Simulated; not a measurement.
1T-TiSe2 5 layers, AA: electronic bands.

Computed with an electronic-structure code: plane-wave DFT, PBE-D3(BJ), built-in PAW. Run with cutoff 420 eV, 18×18×1 k-mesh, Fermi-Dirac occupations, smearing width 0.02585 eV, 5 layers, stack 5-layer 1T-TiSe2 (AA), PAW set soft 2. The program's warnings: xc potential rough in thin density. The main runs have no spin polarisation; a magnetic state could lie lower and would change these results. Spin-orbit coupling is left out.

Electronic bands along the path, in eV, zero at the Fermi level:

```csv
point,band 107,band 108,band 109,band 110,band 111,band 112,band 113,band 114
Γ,0.51,0.51,0.52,0.52,0.52,0.52,0.53,0.53
halfway,-0.84,-0.78,-0.74,-0.59,0.20,0.26,0.33,0.37
M,-1.19,-1.04,-0.93,-0.86,-0.21,-0.12,-0.04,0.02
halfway,-2.06,-1.99,-1.80,-1.64,0.54,0.63,0.74,0.84
K,-2.22,-2.22,-2.14,-2.14,1.26,1.26,1.26,1.28
halfway,-1.27,-1.10,-0.97,-0.89,0.60,0.64,0.69,0.75
Γ,0.51,0.51,0.52,0.52,0.52,0.52,0.53,0.53
```

**Question.** What are the main numbers here, and why do they look so?

Of the bands kept, 13 cross the Fermi level on this path. An even count of 220 valence electrons could fill 110 bands, but bands overlap in energy here, so the system is a metal.

Measured cost of this study's runs, whether or not they are used above (PBE-D3(BJ), TiSe2, 15 atoms, cutoff 420 eV), all on 8 threads of Arm Neoverse V2, shared host:

| run | k-mesh | runs | wall time |
| --- | --- | --- | --- |
| cell relaxation | 12×12×1 | 1 | 5.7 min |
| SCF, bands and DOS | 18×18×1 | 2 | 92 s to 1.7 min each |
| SCF and bands | 18×18×1 | 4 | 84 to 88 s each |

[Logs are printed without paths, hosts, clocks, repeated set-up lines and the standing remarks that a program may print on its own settings, such as how far it seeks lower states.]

[Hosts, paths, dates, database ids (printed as entryN), source tags and the programs' standing remarks are cut or masked in the printed files.]

[Maps of the electrostatic potential energy from the program leave out the sawtooth potential of an applied field or a dipole correction, so their vacuum need not be flat; planar profiles and work functions include it.]
